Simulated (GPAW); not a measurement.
```
1T-SnS2 monolayer: simulated STM images
1.0
     3.69607    0.00000    0.00000
    -1.84803    3.20088    0.00000
     0.00000    0.00000   18.95490
S Sn
2 1
Direct
  0.66667 0.33333 0.42205
  0.33333 0.66667 0.57795
  0.00000 0.00000 0.50000
# method: GPAW, PAW setups; slab in vacuum (and 1 further level or step)
# program: GPAW 26.7.0
# settings of one run: mode pw, cutoff 400 eV, PBE, k mesh (9, 9), fermi-dirac smearing, smearing width 0.05 eV, nbands 200, dipole on, probe 5.8 Å, height 3 Å, vac 8 Å, STM (-1.5, 2) V
# cost: 3 runs, 8.1 min in all on 1 thread of Arm Neoverse V2, shared host (the runs of this entry)
# notes: The images are of Tersoff-Hamann type: an s-wave tip, no tip-sample forces, heights closer than in a microscope. The layer’s cell and atoms come from the relaxation; spin-orbit coupling and temperature are left out.
# work function, both faces (Fermi level placed in the gap by the smearing): 5.99 eV
# ionisation energy from the upper face (highest filled level on the mesh): 6.83 eV
# electron affinity from the upper face (lowest empty Kohn-Sham level on the mesh): 5.18 eV
# dipole along the normal: 3.5e-4 e Å, near the numerical noise
# corrugation at -1.5 V: 0.587 Å
# corrugation at 2 V: 0.0470 Å
```

[Logs are printed without paths, hosts, clocks, repeated set-up lines and the standing remarks that a program may print on its own settings, such as how far it seeks lower states.]

[Hosts, paths, dates, database ids (printed as entryN), source tags and the programs' standing remarks are cut or masked in the printed files.]
